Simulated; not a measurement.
# How the conductance of NbC/ScN/NbC changes with thickness, part 5 of 6

Wanted: T(E), the conductance and its decay constant for NbC/ScN/NbC. Both electrodes are NbC rock salt(111); the barrier is ScN rock salt(111) (N and N faces). In the first transport cell, after relaxation, the nearest pair of electrode and barrier is C–N at 2.31 Å, at a slant, at the lower face and C–N at 2.31 Å, at a slant, at the upper one. PBE all but closes the gap of ScN, so the layer may be no tunnel barrier here. All share a net of side 3.182 Å, which strains the lower electrode by +0.0 % and the barrier by -0.4 %, against typed lattice constants near PBE's. The first steps treat the bulk electrodes alone.

PBE DFT, plane waves, PAW files (the session's first sound run).

So far, transmission at the Fermi level (a spin, zone mean): step 4 (the open system: T(E)) 0.226; step 5 (conductance on a fine mesh, atomic planes in the barrier 5, gap between the …) 0.388; step 6 (conductance, 37 atoms) 0.192. Also channels of the lower lead: step 4 1.33; step 6 1.27.

## Step 7: Conductance on a fine mesh, atomic planes in the barrier 9, gap between the electrodes 12.82 Å

Level of this step: PBE DFT, plane waves, PAW files; ballistic transmission by layer matching between semi-infinite leads.

System of this step: NbC/ScN/NbC. The cell holds 39 atoms: 16 C, 14 Nb, 5 N and 4 Sc. Its edges and angles: a = 3.182 Å, b = 3.182 Å, c = 62.556 Å, α = 90.0°, β = 90.0°, γ = 120.0°. Regions: left electrode, 15 atoms (8 C and 7 Nb); barrier, 9 atoms (5 N and 4 Sc); right electrode, 15 atoms (8 C and 7 Nb). Vacuum lies along c.

Barrier layers are added or taken out in the middle, and the relaxed faces stay.

File input.yaml:

```yaml
crystal:
  lattice:
    - [3.182, 0.0, 0.0]
    - [-1.591, 2.7556928348, 0.0]
    - [0.0, 0.0, 62.5561937223]
  atoms:
    - { symbol: C, position: [0.66666667, 0.33333333, 0.1118993913] }
    - { symbol: Nb, position: [0.0, 0.0, 0.1325462001] }
    - { symbol: C, position: [0.33333333, 0.66666667, 0.1531930089] }
    - { symbol: Nb, position: [0.66666667, 0.33333333, 0.1738398177] }
    - { symbol: C, position: [0.0, 0.0, 0.1944866265] }
    - { symbol: Nb, position: [0.33333333, 0.66666667, 0.2151334353] }
    - { symbol: C, position: [0.66666667, 0.33333333, 0.2357802442] }
    - { symbol: Nb, position: [0.0, 0.0, 0.256427053] }
    - { symbol: C, position: [0.33333333, 0.66666667, 0.2770738618] }
    - { symbol: Nb, position: [0.66666667, 0.33333333, 0.2977206706] }
    - { symbol: C, position: [0.0, 0.0, 0.3183674794] }
    - { symbol: Nb, position: [0.33333333, 0.66666667, 0.3390142882] }
    - { symbol: C, position: [0.66666667, 0.33333333, 0.359661097] }
    - { symbol: Nb, position: [0.0, 0.0, 0.3803079058] }
    - { symbol: C, position: [0.33333333, 0.66666667, 0.3975107513] }
    - { symbol: "N", position: [0.66666667, 0.33333333, 0.419968626] }
    - { symbol: Sc, position: [0.0, 0.0, 0.4373380358] }
    - { symbol: "N", position: [0.33333333, 0.66666667, 0.4588477447] }
    - { symbol: Sc, position: [0.66666667, 0.33333333, 0.4794238662] }
    - { symbol: "N", position: [0.0, 0.0, 0.5000000118] }
    - { symbol: Sc, position: [0.33333333, 0.66666667, 0.5205761333] }
    - { symbol: "N", position: [0.66666667, 0.33333333, 0.5411522788] }
    - { symbol: Sc, position: [0.0, 0.0, 0.5626619664] }
    - { symbol: "N", position: [0.33333333, 0.66666667, 0.5800313936] }
    - { symbol: C, position: [0.66666667, 0.33333333, 0.6024892415] }
    - { symbol: Nb, position: [0.0, 0.0, 0.6196920942] }
    - { symbol: C, position: [0.33333333, 0.66666667, 0.640338903] }
    - { symbol: Nb, position: [0.66666667, 0.33333333, 0.6609857118] }
    - { symbol: C, position: [0.0, 0.0, 0.6816325206] }
    - { symbol: Nb, position: [0.33333333, 0.66666667, 0.7022793294] }
    - { symbol: C, position: [0.66666667, 0.33333333, 0.7229261382] }
    - { symbol: Nb, position: [0.0, 0.0, 0.743572947] }
    - { symbol: C, position: [0.33333333, 0.66666667, 0.7642197558] }
    - { symbol: Nb, position: [0.66666667, 0.33333333, 0.7848665647] }
    - { symbol: C, position: [0.0, 0.0, 0.8055133735] }
    - { symbol: Nb, position: [0.33333333, 0.66666667, 0.8261601823] }
    - { symbol: C, position: [0.66666667, 0.33333333, 0.8468069911] }
    - { symbol: Nb, position: [0.0, 0.0, 0.8674537999] }
    - { symbol: C, position: [0.33333333, 0.66666667, 0.8881006087] }
kpoints:
  mp_grid: { grid: [12, 12, 1] }
scf:
  occupations: { method: fermi_dirac, width: 0.1 }
  max_iter: 150
hamiltonian:
  xc: pbe
output:
  transmission:
    kmesh: [30, 30]
    e_range: [-0.26, 0.27]
    de: 0.0375
    leads: [[6, 8], [31, 33]]
```

Command:

```
dft run input.yaml --threads 4 --pin off --max-ram 12288MiB --backend cpu --events-out ev --progress --plain --runs-dir out
```

Numbers of over 12 decimals in the logs are rounded to 6 here.

Log:

```text
[...]
Crystal: 39 atoms, lattice volume = 548.531 Å³
Basis set: ecut = 420 eV, 10805 PW (Γ)
Bands: 197, of which v1, the nominal top of the filled ones, is band 158 counted from 1 (157 counted from 0)
Symmetry: 12 space group operations
[...]
k-points: 19 of 144
[...]
channels       : 1.273333e0 a spin
[...]
slowest decay  : 0.1760 /Å at (0.3333, 0.3000)
[...]
filled         : 0.5 meV over the level at which it is neutral
    channels       : 1.273333e0 a spin
[...]
slowest decay  : 0.1769 /Å at (0.3333, 0.3000)
  junction   : crystal 0 to crystal 1, 15.93 to 46.40 Å
    transmission   : 8.769794e-2 a spin
[...]
resistance     : 9.9453e-3 Ω µm² beyond half of each lead's own
[key lines of the parts left out:]
SCF converged after 10 iterations
Free energy (F): -78221.968950 eV
Fermi energy:    11.616747 eV
```

Wall time 3.6 min (4 threads of Arm Neoverse V1, shared host); peak memory 3.3 GiB.

One spin. The transmission, zone mean by energy, zero at the Fermi level:

| energy (eV) | transmission, zone mean |
| --- | --- |
| -0.260 | 0.114 |
| -0.223 | 0.105 |
| -0.185 | 0.123 |
| -0.147 | 0.165 |
| -0.110 | 0.186 |
| -0.072 | 0.149 |
| -0.035 | 0.113 |
| 0.003 | 0.0877 |
| 0.040 | 0.101 |
| 0.077 | 0.0887 |
| 0.115 | 0.0771 |
| 0.152 | 0.0576 |
| 0.190 | 0.0620 |
| 0.228 | 0.0583 |
| 0.265 | 0.0572 |

G = 9.2e13 S/m² (1/G = 0.0108 Ω µm²), 0.52 times the step before of this kind, a change inside the error estimates. The largest error estimate is 113 %, from the leads' potential steps. In the worse lead the potential repeats within 65 meV, which the program flags as too much for a lead, so G carries that doubt.

## Step 8: Conductance on a fine mesh, atomic planes in the barrier 11, gap between the electrodes 15.4 Å

System of this step: NbC/ScN/NbC. The cell holds 41 atoms: 16 C, 14 Nb, 6 N and 5 Sc. Its edges and angles: a = 3.182 Å, b = 3.182 Å, c = 65.131 Å, α = 90.0°, β = 90.0°, γ = 120.0°. Regions: left electrode, 15 atoms (8 C and 7 Nb); barrier, 11 atoms (6 N and 5 Sc); right electrode, 15 atoms (8 C and 7 Nb). Vacuum lies along c.

Barrier layers are added or taken out in the middle, and the relaxed faces stay.

File input.yaml:

```yaml
crystal:
  lattice:
    - [3.182, 0.0, 0.0]
    - [-1.591, 2.7556928348, 0.0]
    - [0.0, 0.0, 65.1305229112]
  atoms:
    - { symbol: C, position: [0.66666667, 0.33333333, 0.1074764901] }
    - { symbol: Nb, position: [0.0, 0.0, 0.1273072194] }
    - { symbol: C, position: [0.33333333, 0.66666667, 0.1471379488] }
    - { symbol: Nb, position: [0.66666667, 0.33333333, 0.1669686781] }
    - { symbol: C, position: [0.0, 0.0, 0.1867994074] }
    - { symbol: Nb, position: [0.33333333, 0.66666667, 0.2066301368] }
    - { symbol: C, position: [0.66666667, 0.33333333, 0.2264608661] }
    - { symbol: Nb, position: [0.0, 0.0, 0.2462915955] }
    - { symbol: C, position: [0.33333333, 0.66666667, 0.2661223248] }
    - { symbol: Nb, position: [0.66666667, 0.33333333, 0.2859530541] }
    - { symbol: C, position: [0.0, 0.0, 0.3057837835] }
    - { symbol: Nb, position: [0.33333333, 0.66666667, 0.3256145128] }
    - { symbol: C, position: [0.66666667, 0.33333333, 0.3454452421] }
    - { symbol: Nb, position: [0.0, 0.0, 0.3652759715] }
    - { symbol: C, position: [0.33333333, 0.66666667, 0.3817988625] }
    - { symbol: "N", position: [0.66666667, 0.33333333, 0.4033690742] }
    - { symbol: Sc, position: [0.0, 0.0, 0.420051946] }
    - { symbol: "N", position: [0.33333333, 0.66666667, 0.4407114687] }
    - { symbol: Sc, position: [0.66666667, 0.33333333, 0.4604743047] }
    - { symbol: "N", position: [0.0, 0.0, 0.4802371638] }
    - { symbol: Sc, position: [0.33333333, 0.66666667, 0.4999999998] }
    - { symbol: "N", position: [0.66666667, 0.33333333, 0.5197628589] }
    - { symbol: Sc, position: [0.0, 0.0, 0.5395256948] }
    - { symbol: "N", position: [0.33333333, 0.66666667, 0.5592885539] }
    - { symbol: Sc, position: [0.66666667, 0.33333333, 0.5799480562] }
    - { symbol: "N", position: [0.0, 0.0, 0.5966309447] }
    - { symbol: C, position: [0.33333333, 0.66666667, 0.6182011305] }
    - { symbol: Nb, position: [0.66666667, 0.33333333, 0.6347240285] }
    - { symbol: C, position: [0.0, 0.0, 0.6545547579] }
    - { symbol: Nb, position: [0.33333333, 0.66666667, 0.6743854872] }
    - { symbol: C, position: [0.66666667, 0.33333333, 0.6942162165] }
    - { symbol: Nb, position: [0.0, 0.0, 0.7140469459] }
    - { symbol: C, position: [0.33333333, 0.66666667, 0.7338776752] }
    - { symbol: Nb, position: [0.66666667, 0.33333333, 0.7537084045] }
    - { symbol: C, position: [0.0, 0.0, 0.7735391339] }
    - { symbol: Nb, position: [0.33333333, 0.66666667, 0.7933698632] }
    - { symbol: C, position: [0.66666667, 0.33333333, 0.8132005926] }
    - { symbol: Nb, position: [0.0, 0.0, 0.8330313219] }
    - { symbol: C, position: [0.33333333, 0.66666667, 0.8528620512] }
    - { symbol: Nb, position: [0.66666667, 0.33333333, 0.8726927806] }
    - { symbol: C, position: [0.0, 0.0, 0.8925235099] }
kpoints:
  mp_grid: { grid: [12, 12, 1] }
scf:
  occupations: { method: fermi_dirac, width: 0.1 }
  max_iter: 150
hamiltonian:
  xc: pbe
output:
  transmission:
    kmesh: [30, 30]
    e_range: [-0.26, 0.27]
    de: 0.0375
    leads: [[6, 8], [33, 35]]
```

Log:

```text
[...]
Crystal: 41 atoms, lattice volume = 571.104 Å³
Basis set: ecut = 420 eV, 11245 PW (Γ)
Bands: 207, of which v1, the nominal top of the filled ones, is band 166 counted from 1 (165 counted from 0)
Symmetry: 12 space group operations
[...]
k-points: 19 of 144
[...]
channels       : 1.273333e0 a spin
[...]
slowest decay  : 0.1761 /Å at (0.3333, 0.3000)
[...]
filled         : 0.4 meV over the level at which it is neutral
    channels       : 1.273333e0 a spin
[...]
slowest decay  : 0.1769 /Å at (0.3333, 0.3000)
  junction   : crystal 0 to crystal 1, 15.93 to 48.97 Å
    transmission   : 4.829757e-2 a spin
[...]
resistance     : 1.8036e-2 Ω µm² beyond half of each lead's own
[key lines of the parts left out:]
SCF converged after 11 iterations
Free energy (F): -80745.589187 eV
Fermi energy:    11.656250 eV
```

The job ended after 3.9 min (4 threads; peak memory 3.6 GiB).

G = 5.3e13 S/m² (1/G = 0.0189 Ω µm²), 0.57 times the step before of this kind, a change inside the error estimates. The largest error estimate is 128 %, from the leads' potential steps. In the worse lead the potential repeats within 65 meV, which the program flags as too much for a lead, so G carries that doubt.

## Step 9: Conductance on a fine mesh, atomic planes in the barrier 13, gap between the electrodes 17.97 Å

System of this step: NbC/ScN/NbC. The cell holds 43 atoms: 16 C, 14 Nb, 7 N and 6 Sc. Cell: a = 3.182 Å, b = 3.182 Å, c = 67.705 Å, α = 90.0°, β = 90.0°, γ = 120.0°. Regions: left electrode, 15 atoms (8 C and 7 Nb); barrier, 13 atoms (7 N and 6 Sc); right electrode, 15 atoms (8 C and 7 Nb). Vacuum lies along c.

Barrier layers are added or taken out in the middle, and the relaxed faces stay.

File input.yaml:

```yaml
crystal:
  lattice:
    - [3.182, 0.0, 0.0]
    - [-1.591, 2.7556928348, 0.0]
    - [0.0, 0.0, 67.7048521001]
  atoms:
    - { symbol: C, position: [0.66666667, 0.33333333, 0.1033899312] }
    - { symbol: Nb, position: [0.0, 0.0, 0.1224666403] }
    - { symbol: C, position: [0.33333333, 0.66666667, 0.1415433495] }
    - { symbol: Nb, position: [0.66666667, 0.33333333, 0.1606200586] }
    - { symbol: C, position: [0.0, 0.0, 0.1796967678] }
    - { symbol: Nb, position: [0.33333333, 0.66666667, 0.1987734769] }
    - { symbol: C, position: [0.66666667, 0.33333333, 0.2178501861] }
    - { symbol: Nb, position: [0.0, 0.0, 0.2369268952] }
    - { symbol: C, position: [0.33333333, 0.66666667, 0.2560036044] }
    - { symbol: Nb, position: [0.66666667, 0.33333333, 0.2750803135] }
    - { symbol: C, position: [0.0, 0.0, 0.2941570227] }
    - { symbol: Nb, position: [0.33333333, 0.66666667, 0.3132337318] }
    - { symbol: C, position: [0.66666667, 0.33333333, 0.332310441] }
    - { symbol: Nb, position: [0.0, 0.0, 0.3513871501] }
    - { symbol: C, position: [0.33333333, 0.66666667, 0.3672817943] }
    - { symbol: "N", position: [0.66666667, 0.33333333, 0.3880318458] }
    - { symbol: Sc, position: [0.0, 0.0, 0.4040803878] }
    - { symbol: "N", position: [0.33333333, 0.66666667, 0.4239543772] }
    - { symbol: Sc, position: [0.66666667, 0.33333333, 0.4429657745] }
    - { symbol: "N", position: [0.0, 0.0, 0.4619771941] }
    - { symbol: Sc, position: [0.33333333, 0.66666667, 0.4809885914] }
    - { symbol: "N", position: [0.66666667, 0.33333333, 0.5000000109] }
    - { symbol: Sc, position: [0.0, 0.0, 0.5190114082] }
    - { symbol: "N", position: [0.33333333, 0.66666667, 0.5380228277] }
    - { symbol: Sc, position: [0.66666667, 0.33333333, 0.557034225] }
    - { symbol: "N", position: [0.0, 0.0, 0.5760456445] }
    - { symbol: Sc, position: [0.33333333, 0.66666667, 0.5959196143] }
    - { symbol: "N", position: [0.66666667, 0.33333333, 0.6119681724] }
    - { symbol: C, position: [0.0, 0.0, 0.632718199] }
    - { symbol: Nb, position: [0.33333333, 0.66666667, 0.6486128499] }
    - { symbol: C, position: [0.66666667, 0.33333333, 0.667689559] }
    - { symbol: Nb, position: [0.0, 0.0, 0.6867662682] }
    - { symbol: C, position: [0.33333333, 0.66666667, 0.7058429773] }
    - { symbol: Nb, position: [0.66666667, 0.33333333, 0.7249196865] }
    - { symbol: C, position: [0.0, 0.0, 0.7439963956] }
    - { symbol: Nb, position: [0.33333333, 0.66666667, 0.7630731048] }
    - { symbol: C, position: [0.66666667, 0.33333333, 0.7821498139] }
    - { symbol: Nb, position: [0.0, 0.0, 0.8012265231] }
    - { symbol: C, position: [0.33333333, 0.66666667, 0.8203032322] }
    - { symbol: Nb, position: [0.66666667, 0.33333333, 0.8393799414] }
    - { symbol: C, position: [0.0, 0.0, 0.8584566505] }
    - { symbol: Nb, position: [0.33333333, 0.66666667, 0.8775333597] }
    - { symbol: C, position: [0.66666667, 0.33333333, 0.8966100688] }
kpoints:
  mp_grid: { grid: [12, 12, 1] }
scf:
  occupations: { method: fermi_dirac, width: 0.1 }
  max_iter: 150
hamiltonian:
  xc: pbe
output:
  transmission:
    kmesh: [30, 30]
    e_range: [-0.26, 0.27]
    de: 0.0375
    leads: [[6, 8], [35, 37]]
```

Log:

```text
[...]
Crystal: 43 atoms, lattice volume = 593.678 Å³
Basis set: ecut = 420 eV, 11687 PW (Γ)
Bands: 217, of which v1, the nominal top of the filled ones, is band 174 counted from 1 (173 counted from 0)
Symmetry: 12 space group operations
[...]
k-points: 19 of 144
[...]
channels       : 1.273333e0 a spin
[...]
slowest decay  : 0.1761 /Å at (0.3333, 0.3000)
[...]
filled         : 0.4 meV over the level at which it is neutral
    channels       : 1.273333e0 a spin
[...]
slowest decay  : 0.1769 /Å at (0.3333, 0.3000)
  junction   : crystal 0 to crystal 1, 15.93 to 51.55 Å
    transmission   : 3.081133e-2 a spin
[...]
resistance     : 2.8500e-2 Ω µm² beyond half of each lead's own
[key lines of the parts left out:]
SCF converged after 11 iterations
Free energy (F): -83269.211113 eV
Fermi energy:    11.694638 eV
```

It took 4.2 min on 4 threads; peak memory 3.8 GiB.

G = 3.4e13 S/m² (1/G = 0.0294 Ω µm²), 0.64 times the step before of this kind, a change inside the error estimates. The largest error estimate is 155 %, from the leads' potential steps. In the worse lead the potential repeats within 65 meV, which the program flags as too much for a lead, so G carries that doubt.

## Step 10: Side by side

Times are for 4 threads of Arm Neoverse V1, shared host. The runs compared:

| no. | gap between the electrodes (Å) | junction conductance (S/m²) | resistance-area product beyond the leads (Ω um²) | time | memory (GiB) |
| --- | --- | --- | --- | --- | --- |
| 1 | 7.67 | 3.43e14 | 0.002018 | 2.9 min | 2.8 |
| 2 | 10.25 | 1.78e14 | 0.004731 | 3.2 min | 3.0 |
| 3 | 12.82 | 9.22e13 | 0.009945 | 3.6 min | 3.3 |
| 4 | 15.4 | 5.28e13 | 0.01804 | 3.9 min | 3.6 |
| 5 | 17.97 | 3.40e13 | 0.0285 | 4.2 min | 3.8 |

The runs together. The transmission, zone mean by energy, zero at the Fermi level:

| energy (eV) | 7.67 | 10.25 | 12.82 | 15.4 | 17.97 |
| --- | --- | --- | --- | --- | --- |
| -0.260 | 0.464 | 0.239 | 0.114 | 0.0652 | 0.0423 |
| -0.223 | 0.456 | 0.242 | 0.105 | 0.0500 | 0.0283 |
| -0.185 | 0.418 | 0.250 | 0.123 | 0.0587 | 0.0347 |
| -0.147 | 0.412 | 0.253 | 0.165 | 0.103 | 0.0490 |
| -0.110 | 0.370 | 0.251 | 0.186 | 0.112 | 0.0796 |
| -0.072 | 0.384 | 0.251 | 0.149 | 0.0995 | 0.0712 |
| -0.035 | 0.395 | 0.216 | 0.113 | 0.0647 | 0.0393 |
| 0.003 | 0.388 | 0.192 | 0.0877 | 0.0483 | 0.0308 |
| 0.040 | 0.401 | 0.198 | 0.101 | 0.0656 | 0.0311 |
| 0.077 | 0.381 | 0.190 | 0.0887 | 0.0428 | 0.0218 |
| 0.115 | 0.390 | 0.168 | 0.0771 | 0.0433 | 0.0244 |
| 0.152 | 0.394 | 0.141 | 0.0576 | 0.0279 | 0.0221 |
| 0.190 | 0.345 | 0.140 | 0.0620 | 0.0314 | 0.0161 |
| 0.228 | 0.329 | 0.118 | 0.0583 | 0.0327 | 0.0251 |
| 0.265 | 0.332 | 0.117 | 0.0572 | 0.0207 | 0.0108 |

## Step 11: Decay with thickness

This step: Fit of the logarithm of the conductance against the barrier's thickness, from PBE DFT, plane waves, PAW files.

No new run: the logarithm is fitted against the thickness.

Numbers from this step:

- decay constant of the conductance: 0.23 Å⁻¹
- r.m.s. misfit of ln G: 0.07

From the end points alone, β = ln(3.43e+14 / 3.4e+13) / 10.30 Å = 2.31 / 10.30 Å = 0.22 Å⁻¹. One end point carries an error estimate of 155 %; a factor of 2.5 on it would move β by 0.09 Å⁻¹.

[end of part 5 of 6]

[Logs are printed without paths, hosts, clocks, repeated set-up lines and the standing remarks that a program may print on its own settings, such as how far it seeks lower states.]

[Hosts, paths, dates, database ids (printed as entryN), source tags and the programs' standing remarks are cut or masked in the printed files.]
